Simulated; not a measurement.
# GaN (P6_3mc): the host for defect calculations

Aim: the runs on the perfect crystal GaN (P6_3mc) that a defect calculation needs first.

Calculated with an electronic-structure code; plane-wave PAW DFT, r2SCAN; relaxation of the defect-free supercell from random displacements, a test of the host's stability.

**1. Set-up**

The cell holds 96 atoms: 48 Ga and 48 N. Its edges and angles: a = 11.027 Å, b = 11.027 Å, c = 10.367 Å, α = 90.0°, β = 90.0°, γ = 120.0°.

**2. Defect free supercell relaxed from displaced atoms**

The input displaces the atoms at random before the relaxation, so that it can leave a symmetric saddle if there is one.

The input, pristine.rattled/input.yaml:

```yaml
crystal:
  lattice:
    - [9.5496490502, 5.5134923343, 0.0]
    - [-9.5496489502, 5.5134925076, 0.0]
    - [0.0, 0.0, 10.3670990473]
  atoms:
    - { symbol: Ga, position: [0.0, 0.1666666666, 0.2498141486] }
    - { symbol: Ga, position: [0.1666666666, 0.0, 0.2498141486] }
    - { symbol: Ga, position: [0.3333333334, 0.3333333333, 0.2498141486] }
    - { symbol: Ga, position: [0.0, 0.3333333334, 0.4998141486] }
    - { symbol: Ga, position: [0.1666666666, 0.1666666667, 0.4998141486] }
    - { symbol: Ga, position: [0.3333333334, 0.0, 0.4998141486] }
    - { symbol: "N", position: [0.0, 0.3333333334, 0.1881858514] }
    - { symbol: "N", position: [0.1666666666, 0.1666666667, 0.1881858514] }
    - { symbol: "N", position: [0.3333333334, 0.0, 0.1881858514] }
    - { symbol: "N", position: [0.0, 0.1666666666, 0.4381858514] }
    - { symbol: "N", position: [0.1666666666, 0.0, 0.4381858514] }
    - { symbol: "N", position: [0.3333333334, 0.3333333333, 0.4381858514] }
    - { symbol: Ga, position: [0.0, 0.1666666666, 0.7498141486] }
    - { symbol: Ga, position: [0.1666666666, 0.0, 0.7498141486] }
    - { symbol: Ga, position: [0.3333333334, 0.3333333333, 0.7498141486] }
    - { symbol: Ga, position: [0.0, 0.3333333334, 0.9998141486] }
    - { symbol: Ga, position: [0.1666666666, 0.1666666667, 0.9998141486] }
    - { symbol: Ga, position: [0.3333333334, 0.0, 0.9998141486] }
    - { symbol: "N", position: [0.0, 0.3333333334, 0.6881858514] }
    - { symbol: "N", position: [0.1666666666, 0.1666666667, 0.6881858514] }
    - { symbol: "N", position: [0.3333333334, 0.0, 0.6881858514] }
    - { symbol: "N", position: [0.0, 0.1666666666, 0.9381858514] }
    - { symbol: "N", position: [0.1666666666, 0.0, 0.9381858514] }
    - { symbol: "N", position: [0.3333333334, 0.3333333333, 0.9381858514] }
    - { symbol: Ga, position: [0.0, 0.6666666666, 0.2498141486] }
    - { symbol: Ga, position: [0.1666666666, 0.5, 0.2498141486] }
    - { symbol: Ga, position: [0.3333333334, 0.8333333333, 0.2498141486] }
    - { symbol: Ga, position: [0.0, 0.8333333333, 0.4998141486] }
    - { symbol: Ga, position: [0.1666666666, 0.6666666667, 0.4998141486] }
    - { symbol: Ga, position: [0.3333333334, 0.5, 0.4998141486] }
    - { symbol: "N", position: [0.0, 0.8333333333, 0.1881858514] }
    - { symbol: "N", position: [0.1666666666, 0.6666666667, 0.1881858514] }
    - { symbol: "N", position: [0.3333333334, 0.5, 0.1881858514] }
    - { symbol: "N", position: [0.0, 0.6666666666, 0.4381858514] }
    - { symbol: "N", position: [0.1666666666, 0.5, 0.4381858514] }
    - { symbol: "N", position: [0.3333333334, 0.8333333333, 0.4381858514] }
    - { symbol: Ga, position: [0.0, 0.6666666666, 0.7498141486] }
    - { symbol: Ga, position: [0.1666666666, 0.5, 0.7498141486] }
    - { symbol: Ga, position: [0.3333333334, 0.8333333333, 0.7498141486] }
    - { symbol: Ga, position: [0.0, 0.8333333333, 0.9998141486] }
    - { symbol: Ga, position: [0.1666666666, 0.6666666667, 0.9998141486] }
    - { symbol: Ga, position: [0.3333333334, 0.5, 0.9998141486] }
    - { symbol: "N", position: [0.0, 0.8333333333, 0.6881858514] }
    - { symbol: "N", position: [0.1666666666, 0.6666666667, 0.6881858514] }
    - { symbol: "N", position: [0.3333333334, 0.5, 0.6881858514] }
    - { symbol: "N", position: [0.0, 0.6666666666, 0.9381858514] }
    - { symbol: "N", position: [0.1666666666, 0.5, 0.9381858514] }
    - { symbol: "N", position: [0.3333333334, 0.8333333333, 0.9381858514] }
    - { symbol: Ga, position: [0.5, 0.1666666666, 0.2498141486] }
    - { symbol: Ga, position: [0.6666666666, 0.0, 0.2498141486] }
    - { symbol: Ga, position: [0.8333333333, 0.3333333333, 0.2498141486] }
    - { symbol: Ga, position: [0.5, 0.3333333334, 0.4998141486] }
    - { symbol: Ga, position: [0.6666666666, 0.1666666667, 0.4998141486] }
    - { symbol: Ga, position: [0.8333333333, 0.0, 0.4998141486] }
    - { symbol: "N", position: [0.5, 0.3333333334, 0.1881858514] }
    - { symbol: "N", position: [0.6666666666, 0.1666666667, 0.1881858514] }
    - { symbol: "N", position: [0.8333333333, 0.0, 0.1881858514] }
    - { symbol: "N", position: [0.5, 0.1666666666, 0.4381858514] }
    - { symbol: "N", position: [0.6666666666, 0.0, 0.4381858514] }
    - { symbol: "N", position: [0.8333333333, 0.3333333333, 0.4381858514] }
    - { symbol: Ga, position: [0.5, 0.1666666666, 0.7498141486] }
    - { symbol: Ga, position: [0.6666666666, 0.0, 0.7498141486] }
    - { symbol: Ga, position: [0.8333333333, 0.3333333333, 0.7498141486] }
    - { symbol: Ga, position: [0.5, 0.3333333334, 0.9998141486] }
    - { symbol: Ga, position: [0.6666666666, 0.1666666667, 0.9998141486] }
    - { symbol: Ga, position: [0.8333333333, 0.0, 0.9998141486] }
    - { symbol: "N", position: [0.5, 0.3333333334, 0.6881858514] }
    - { symbol: "N", position: [0.6666666666, 0.1666666667, 0.6881858514] }
    - { symbol: "N", position: [0.8333333333, 0.0, 0.6881858514] }
    - { symbol: "N", position: [0.5, 0.1666666666, 0.9381858514] }
    - { symbol: "N", position: [0.6666666666, 0.0, 0.9381858514] }
    - { symbol: "N", position: [0.8333333333, 0.3333333333, 0.9381858514] }
    - { symbol: Ga, position: [0.5, 0.6666666666, 0.2498141486] }
    - { symbol: Ga, position: [0.6666666666, 0.5, 0.2498141486] }
    - { symbol: Ga, position: [0.8333333333, 0.8333333333, 0.2498141486] }
    - { symbol: Ga, position: [0.5, 0.8333333333, 0.4998141486] }
    - { symbol: Ga, position: [0.6666666666, 0.6666666667, 0.4998141486] }
    - { symbol: Ga, position: [0.8333333333, 0.5, 0.4998141486] }
    - { symbol: "N", position: [0.5, 0.8333333333, 0.1881858514] }
    - { symbol: "N", position: [0.6666666666, 0.6666666667, 0.1881858514] }
    - { symbol: "N", position: [0.8333333333, 0.5, 0.1881858514] }
    - { symbol: "N", position: [0.5, 0.6666666666, 0.4381858514] }
    - { symbol: "N", position: [0.6666666666, 0.5, 0.4381858514] }
    - { symbol: "N", position: [0.8333333333, 0.8333333333, 0.4381858514] }
    - { symbol: Ga, position: [0.5, 0.6666666666, 0.7498141486] }
    - { symbol: Ga, position: [0.6666666666, 0.5, 0.7498141486] }
    - { symbol: Ga, position: [0.8333333333, 0.8333333333, 0.7498141486] }
    - { symbol: Ga, position: [0.5, 0.8333333333, 0.9998141486] }
    - { symbol: Ga, position: [0.6666666666, 0.6666666667, 0.9998141486] }
    - { symbol: Ga, position: [0.8333333333, 0.5, 0.9998141486] }
    - { symbol: "N", position: [0.5, 0.8333333333, 0.6881858514] }
    - { symbol: "N", position: [0.6666666666, 0.6666666667, 0.6881858514] }
    - { symbol: "N", position: [0.8333333333, 0.5, 0.6881858514] }
    - { symbol: "N", position: [0.5, 0.6666666666, 0.9381858514] }
    - { symbol: "N", position: [0.6666666666, 0.5, 0.9381858514] }
    - { symbol: "N", position: [0.8333333333, 0.8333333333, 0.9381858514] }
basis:
  ecutwfc: 500
  xc_grid: 2
hamiltonian:
  xc: r2scan
kpoints:
  mp_grid: { grid: [1, 1, 1] }
scf:
  occupations: { method: fermi_dirac, width: 0.01 }
  max_iter: 80
output:
  forces: true
relax:
  f_tol: 0.01
  max_steps: 120
  random_displacement: { amplitude: 0.08, seed: 5527 }
checkpoint:
  write: "../pristine.rattled.run"
  compress: false
  write_wavefunctions: false
  write_every: 100000
```

On the command line:

```
$ dft run input.yaml --threads 4 --pin off --max-ram 7536MiB --backend cpu --events-out ev --progress --plain --runs-dir out
```

Numbers of over 12 decimals in the logs are rounded to 6 here.

The program printed:

```text
[... repeated set-up lines and file paths are left out, and long positions are rounded to six places ...]
Engine: dft, aarch64-unknown-linux-gnu
Pseudopotentials: kind: paw
Pseudopotential: Ga, paw, valence charge 13, recommended cutoff 500 eV (meta_gga), Ga.paw
Pseudopotential: N, paw, valence charge 5, recommended cutoff 500 eV (meta_gga), N.paw
Functional definition: r2SCAN
  parameter k0 = 0.174
  parameter k1 = 0.065
  parameter a1 = 4.9479
  exchange = r2scan_x(k0 = k0, k1 = k1, a1 = a1)
  correlation = r2scan_c
Crystal: 96 atoms, lattice volume = 1091.695 Å³
Basis set: ecut = 500 eV, 27727 PW (Γ), exchange–correlation on 162×162×160 points (8 copies of the dense FFT grid, shifted against one another)
Bands: 528, of which v1, the nominal top of the filled ones, is band 432 counted from 1 (431 counted from 0)
Symmetry: 1 space group operations
k-points: 1
Non-local potential: Ga, projectors of the file, l = 0: 2, l = 1: 2, l = 2: 3, l = 3: 1
Non-local potential: N, projectors of the file, l = 0: 2, l = 1: 2, l = 2: 1
PAW form: soft (Blöchl's): semilocal exchange-correlation on the pseudo side does not see the compensation charge
PAW frozen core: Ga, regenerated for the run's functional (the file was generated under x = pbe(κ = 0.804, μ = 0.219515), c = pbe(β = 0.066725))
PAW frozen core: N, regenerated for the run's functional (the file was generated under x = pbe(κ = 0.804, μ = 0.219515), c = pbe(β = 0.066725))
PAW one-centre angular grid: Ga, 590 points (default); XC on 160 Gauss nodes
PAW one-centre angular grid: N, 302 points (default); XC on 160 Gauss nodes
Initial density: superposition of atomic densities (neutral atoms: chi_scale 0, normalization atom), corrected by the library's trained network
Initial wavefunctions: pseudopotential atomic-orbital guess
Functional: x = r2scan, c = r2scan; τ floored in thin density (d = 2e-4 eV/Å³)
SCF iter   1: F=—  HF=-200458.193338 eV  |F-HF|=—  |Δ(HF+E_count)|=         —  Δρ=1.29e-2  dr2=7.26e-1  dr2_τ=4.81e0  ethr=1.77e-3  ⟨swp⟩=6.0  Hψ=1802  notcnv=0  defer=43
preconditioner: auto → Resta (q_TF=auto, 2.624 Å⁻¹)  ε∞=4.5  [insulator: Δε(μ)=2.161 eV  Ē_g=17.592 eV  σ=0.010 eV  W_gap=1.00  n_scr=326 (ndim 8)  ℏωp=33.0 eV  f_vac=0.008  D(μ)=0.00/eV (n_scr^D=0)  ε∞_Penn≈4.5]
SCF iter   2: F=—  HF=-200459.734631 eV  |F-HF|=—  |Δ(HF+E_count)|=    1.54e0  Δρ=6.07e-3  dr2=2.48e-1  dr2_τ=6.82e-3  ethr=8.41e-5  ⟨swp⟩=3.0  Hψ=1058  notcnv=0  defer=87
SCF iter   3: F=—  HF=-200459.720405 eV  |F-HF|=—  |Δ(HF+E_count)|=   1.42e-2  Δρ=3.79e-3  dr2=6.84e-2  dr2_τ=2.34e-3  ethr=2.87e-5  ⟨swp⟩=5.0  Hψ=883  notcnv=0  defer=59
automatic band count: iteration 3 solves 500 bands in place of 528: the levels show a gap, and the empty bands left out lie too high to hold charge; the band table lists the bands solved (type scf.n_extra_bands for more)
SCF iter   4: F=—  HF=-200459.720623 eV  |F-HF|=—  |Δ(HF+E_count)|=   2.18e-4  Δρ=3.19e-4  dr2=7.52e-4  dr2_τ=3.03e-4  ethr=7.91e-6  ⟨swp⟩=5.0  Hψ=884  notcnv=0  defer=59
SCF iter   5: F=—  HF=-200459.722040 eV  |F-HF|=—  |Δ(HF+E_count)|=   1.42e-3  Δρ=1.58e-4  dr2=1.46e-4  dr2_τ=1.90e-5  ethr=8.70e-8  ⟨swp⟩=2.0  Hψ=929  notcnv=0  defer=59
SCF iter   6: F=—  HF=-200459.722170 eV  |F-HF|=—  |Δ(HF+E_count)|=   1.29e-4  Δρ=6.49e-5  dr2=5.05e-5  dr2_τ=6.65e-6  ethr=1.69e-8  ⟨swp⟩=2.0  Hψ=873  notcnv=0  defer=59
SCF iter   7: F=—  HF=-200459.722161 eV  |F-HF|=—  |Δ(HF+E_count)|=   8.99e-6  Δρ=1.57e-5  dr2=2.55e-6  dr2_τ=2.00e-7  ethr=5.85e-9  ⟨swp⟩=2.0  Hψ=871  notcnv=0  defer=59
SCF iter   8: F=-200459.722161 eV  HF=-200459.722162 eV  |F-HF|=6.50e-7  |Δ(HF+E_count)|=   9.59e-7  Δρ=9.22e-6  dr2=9.08e-7  dr2_τ=5.52e-8  ethr=2.89e-10  ⟨swp⟩=4.0  Hψ=1563  notcnv=0
SCF 1 converged in 8 iterations: F = -200459.722161 eV  dr2 = 9.08e-7
  greatest PAW one-centre occupation: 0.995 electrons in one spin orbital (limit 2), on the Ga atom at site 3 (counted from 0), in its partial waves of l = 2
relax step   1: F+E_penalty+E_count = -200459.72216100 eV  Δ(F+E_penalty+E_count) = +0.000e0 eV  max|allowed force component| = 3.310e0 eV/Å  Δτ_max = 0.0000 Å  (8 SCF iters, dr2 threshold 2.50e-6 eV, accepted)
[...]
relax step   2: F+E_penalty+E_count = -200464.08277567 eV  Δ(F+E_penalty+E_count) = -4.361e0 eV  max|allowed force component| = 1.544e0 eV/Å  Δτ_max = 0.0833 Å  (7 SCF iters, dr2 threshold 1.00e-4 eV, accepted)
relax step   3: F+E_penalty+E_count = -200465.77944738 eV  Δ(F+E_penalty+E_count) = -1.697e0 eV  max|allowed force component| = 1.893e-2 eV/Å  Δτ_max = 0.0733 Å  (6 SCF iters, dr2 threshold 1.00e-4 eV, accepted)
relax step   4: F+E_penalty+E_count = -200465.77947552 eV  Δ(F+E_penalty+E_count) = -2.814e-5 eV  max|allowed force component| = 1.869e-2 eV/Å  Δτ_max = 0.0000 Å  (5 SCF iters, accepted)
[...]
relax step   5: F+E_penalty+E_count = -200465.77970827 eV  Δ(F+E_penalty+E_count) = -2.327e-4 eV  max|allowed force component| = 3.012e-4 eV/Å  Δτ_max = 0.0016 Å  (5 SCF iters, accepted)
iter 1 solved again at ethr=8.71e-12 eV; its pass at ethr=3.10e-3 eV (dr2=7.52e-8 eV) is discarded
SCF iter   1: F=—  HF=-200465.779708 eV  |F-HF|=—  |Δ(HF+E_count)|=         —  Δρ=2.75e-6  dr2=7.52e-8  dr2_τ=3.03e-9  ethr=8.71e-12  ⟨swp⟩=1.0  Hψ=1630  notcnv=0  defer=92
[...]
E_smearing   = -0.000000  (= −TS)
  E_closure    = -0.000000  (closes the sum)
  Σ components = -200465.779708   (vs F -200465.779708, Δ=0.00e0)
--- Forces (eV/Å), atoms counted from 1 ---
  atom   1  Ga    -0.00008622     0.00032501     0.00011318
  atom   2  Ga    -0.00007890     0.00012923     0.00006837
  atom   3  Ga    -0.00005858     0.00011594     0.00002211
  atom   4  Ga     0.00006324    -0.00007578     0.00007230
  atom   5  Ga    -0.00015046     0.00006946    -0.00000600
  atom   6  Ga     0.00003321     0.00032097     0.00014006
  atom   7  N     -0.00004844     0.00021838    -0.00003675
  atom   8  N     -0.00001005     0.00043649    -0.00001023
  atom   9  N     -0.00004172     0.00017243     0.00004334
  atom  10  N      0.00003341     0.00023863    -0.00023969
  atom  11  N     -0.00002723     0.00006210    -0.00025121
  atom  12  N     -0.00003739     0.00007818    -0.00018197
  atom  13  Ga     0.00003312    -0.00004984    -0.00009950
  atom  14  Ga     0.00006925     0.00016142    -0.00025434
  atom  15  Ga    -0.00004596     0.00016902     0.00007002
  atom  16  Ga    -0.00000335     0.00014368     0.00003089
  atom  17  Ga    -0.00005519     0.00015365    -0.00003563
  atom  18  Ga    -0.00006287     0.00013238     0.00001894
  atom  19  N     -0.00013058     0.00017534    -0.00005045
  atom  20  N      0.00015368     0.00009494    -0.00000266
  atom  21  N      0.00001215     0.00036360    -0.00015599
  atom  22  N      0.00009530     0.00016434     0.00004043
  atom  23  N     -0.00012281     0.00035217    -0.00022266
  atom  24  N      0.00002476    -0.00001932    -0.00006829
[...]
atom  89  Ga     0.00001716     0.00003541     0.00015460
  atom  90  Ga    -0.00015473     0.00023862     0.00007943
  atom  91  N     -0.00003398     0.00027119    -0.00005774
  atom  92  N     -0.00000614     0.00001637     0.00000425
  atom  93  N     -0.00013116     0.00025130    -0.00004070
  atom  94  N     -0.00015679     0.00009110     0.00004098
  atom  95  N     -0.00019476     0.00021066     0.00017474
  atom  96  N     -0.00002004     0.00000786     0.00013291
  max |Σ_I F_I| component: 1.41e-2 eV/Å
--- Relaxed structure (5 steps of the walk, 5 accepted, 0 SCFs on fresh bases) ---
  F+E_penalty+E_count = -200465.77970827 eV   max|allowed force component| = 3.012e-4 eV/Å
  atoms:
    - { symbol: Ga, position: [0.000572, 0.167362, 0.249310] }
    - { symbol: Ga, position: [0.167238, 0.000695, 0.249308] }
    - { symbol: Ga, position: [0.333906, 0.334030, 0.249310] }
    - { symbol: Ga, position: [0.000576, 0.334035, 0.499307] }
    - { symbol: Ga, position: [0.167241, 0.167366, 0.499310] }
    - { symbol: Ga, position: [0.333905, 0.000698, 0.499309] }
    - { symbol: N, position: [0.000574, 0.334030, 0.187760] }
    - { symbol: N, position: [0.167239, 0.167363, 0.187762] }
    - { symbol: N, position: [0.333906, 0.000697, 0.187759] }
    - { symbol: N, position: [0.000574, 0.167366, 0.437763] }
    - { symbol: N, position: [0.167241, 0.000701, 0.437762] }
    - { symbol: N, position: [0.333909, 0.334035, 0.437763] }
    - { symbol: Ga, position: [0.000573, 0.167366, 0.749309] }
    - { symbol: Ga, position: [0.167236, 0.000697, 0.749313] }
    - { symbol: Ga, position: [0.333906, 0.334031, 0.749308] }
    - { symbol: Ga, position: [0.000573, 0.334030, 0.999308] }
    - { symbol: Ga, position: [0.167239, 0.167363, 0.999310] }
    - { symbol: Ga, position: [0.333905, 0.000694, 0.999307] }
    - { symbol: N, position: [0.000574, 0.334032, 0.687760] }
    - { symbol: N, position: [0.167240, 0.167366, 0.687762] }
    - { symbol: N, position: [0.333902, 0.000696, 0.687762] }
    - { symbol: N, position: [0.000574, 0.167365, 0.937761] }
    - { symbol: N, position: [0.167238, 0.000696, 0.937764] }
    - { symbol: N, position: [0.333907, 0.334032, 0.937761] }
    - { symbol: Ga, position: [0.000574, 0.667362, 0.249307] }
    - { symbol: Ga, position: [0.167241, 0.500696, 0.249306] }
    - { symbol: Ga, position: [0.333905, 0.834030, 0.249307] }
    - { symbol: Ga, position: [0.000574, 0.834033, 0.499309] }
    - { symbol: Ga, position: [0.167241, 0.667365, 0.499306] }
    - { symbol: Ga, position: [0.333908, 0.500701, 0.499310] }
    - { symbol: N, position: [0.000572, 0.834030, 0.187760] }
    - { symbol: N, position: [0.167241, 0.667363, 0.187759] }
    - { symbol: N, position: [0.333910, 0.500699, 0.187761] }
    - { symbol: N, position: [0.000575, 0.667367, 0.437760] }
    - { symbol: N, position: [0.167243, 0.500701, 0.437759] }
    - { symbol: N, position: [0.333908, 0.834035, 0.437760] }
    - { symbol: Ga, position: [0.000571, 0.667362, 0.749307] }
    - { symbol: Ga, position: [0.167239, 0.500697, 0.749310] }
    - { symbol: Ga, position: [0.333902, 0.834028, 0.749307] }
    - { symbol: Ga, position: [0.000571, 0.834028, 0.999308] }
    - { symbol: Ga, position: [0.167239, 0.667362, 0.999308] }
    - { symbol: Ga, position: [0.333908, 0.500697, 0.999309] }
    - { symbol: N, position: [0.000572, 0.834031, 0.687762] }
    - { symbol: N, position: [0.167237, 0.667363, 0.687759] }
    - { symbol: N, position: [0.333907, 0.500699, 0.687762] }
    - { symbol: N, position: [0.000574, 0.667363, 0.937760] }
    - { symbol: N, position: [0.167242, 0.500697, 0.937762] }
    - { symbol: N, position: [0.333905, 0.834028, 0.937759] }
[...]
- { symbol: Ga, position: [0.667242, 0.667367, 0.499309] }
    - { symbol: Ga, position: [0.833908, 0.500699, 0.499307] }
[...]
- { symbol: N, position: [0.667243, 0.500702, 0.437759] }
    - { symbol: N, position: [0.833908, 0.834034, 0.437761] }
    - { symbol: Ga, position: [0.500574, 0.667364, 0.749308] }
    - { symbol: Ga, position: [0.667239, 0.500696, 0.749307] }
    - { symbol: Ga, position: [0.833905, 0.834031, 0.749309] }
    - { symbol: Ga, position: [0.500572, 0.834029, 0.999308] }
    - { symbol: Ga, position: [0.667241, 0.667364, 0.999307] }
    - { symbol: Ga, position: [0.833906, 0.500694, 0.999306] }
    - { symbol: N, position: [0.500571, 0.834031, 0.687761] }
    - { symbol: N, position: [0.667241, 0.667366, 0.687760] }
    - { symbol: N, position: [0.833906, 0.500696, 0.687759] }
    - { symbol: N, position: [0.500576, 0.667365, 0.937760] }
    - { symbol: N, position: [0.667241, 0.500696, 0.937759] }
    - { symbol: N, position: [0.833908, 0.834032, 0.937760] }
[key lines of the parts left out:]
SCF converged after 2 iterations
Free energy (F): -200465.779708 eV
Fermi energy:    10.671677 eV
```

It took 4.3 min on 4 threads of Arm Neoverse N1, shared host; peak memory 2.4 GiB; 16 min of CPU time.

The steps of the relaxation:

```csv
step,energy less that of the first step (eV),largest force component (eV/Å)
1,0.0000,3.3102
2,-4.3606,1.5438
3,-6.0573,0.0189
4,-6.0573,0.0187
5,-6.0575,0.0003
```

The relaxation ends 63 meV an atom lower than the displaced start, with a largest force component of 3.0e-4 eV/Å.

**3. Summary of results**

```json
{"symmetric supercell less the displaced and relaxed one": "0.000 eV"}
```

**Reading.** The energy fell by 6.058 eV from the randomly displaced start; the atoms end within 0.005 Å of the sites as typed, once the mean shift is taken out. The displaced cell ends within 0.01 eV of the symmetric one, so no lower structure shows in this supercell. All at zero temperature.

[Logs are printed without paths, hosts, clocks, repeated set-up lines and the standing remarks that a program may print on its own settings, such as how far it seeks lower states.]

[Hosts, paths, dates, database ids (printed as entryN), source tags and the programs' standing remarks are cut or masked in the printed files.]

[Runs of the host that timed out are not shown.]

[For some hosts the program warned that the k-mesh of the response run may be too coarse for force constants and the static dielectric constant; such warnings are not always shown.]
